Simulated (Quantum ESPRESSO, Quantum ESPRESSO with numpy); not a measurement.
Records of electronic-structure calculations.

```json
{"subject": "Band extrema and thermoelectric coefficients of Si", "lattice_ang": [[0.0, 2.7161, 2.7161], [2.7161, 0.0, 2.7161], [2.7161, 2.7161, 0.0]], "atoms": [["Si", 0.0, 0.0, 0.0], ["Si", 0.25, 0.25, 0.25]], "method": "DFT PBEsol, scalar-relativistic, plane waves, GBRV ultrasoft pseudopotentials", "program": "Quantum ESPRESSO 7.5 and Quantum ESPRESSO with numpy post-processing", "settings_of_one_run": "cutoff 40 Ry, 10×10×10 k-mesh, fixed occupations, SCF threshold 1.00e-11 Ry", "cost": "8 runs, 33 s in all on 4 MPI ranks of Arm Neoverse V1, shared host (the runs of this entry)", "notes": "Semilocal functionals usually give gaps that are too small, and light masses that are too light along with them. Without spin–orbit coupling the valence top is threefold; the coupling would split off one band and change the heavy-hole masses.", "results": {"gap": "0.466 eV, indirect", "valence_band_maximum": "Γ", "conduction_band_minimum": "Γ–X at 0.84", "electron_masses_m": "0.189, 0.189, 0.941", "electron_valleys": "6", "hole_masses_along_100_from_the_top_branch_down_m": "0.26, 0.26, 0.166", "hole_masses_along_111_from_the_top_branch_down_m": "0.656, 0.656, 0.0936", "seebeck_coefficient_at_300_k_n_type_1e19_cm_minus3_x_y_z": "-315, -315, -315 µV/K", "seebeck_coefficient_at_300_k_p_type_1e19_cm_minus3_x_y_z": "332, 332, 332 µV/K"}}
```

[Launcher and loader lines and one remark on files are left out of these logs.]

[Logs are printed without paths, hosts, clocks, repeated set-up lines and the standing remarks that a program may print on its own settings, such as how far it seeks lower states.]

[Hosts, paths, dates, database ids (printed as entryN), source tags and the programs' standing remarks are cut or masked in the printed files.]
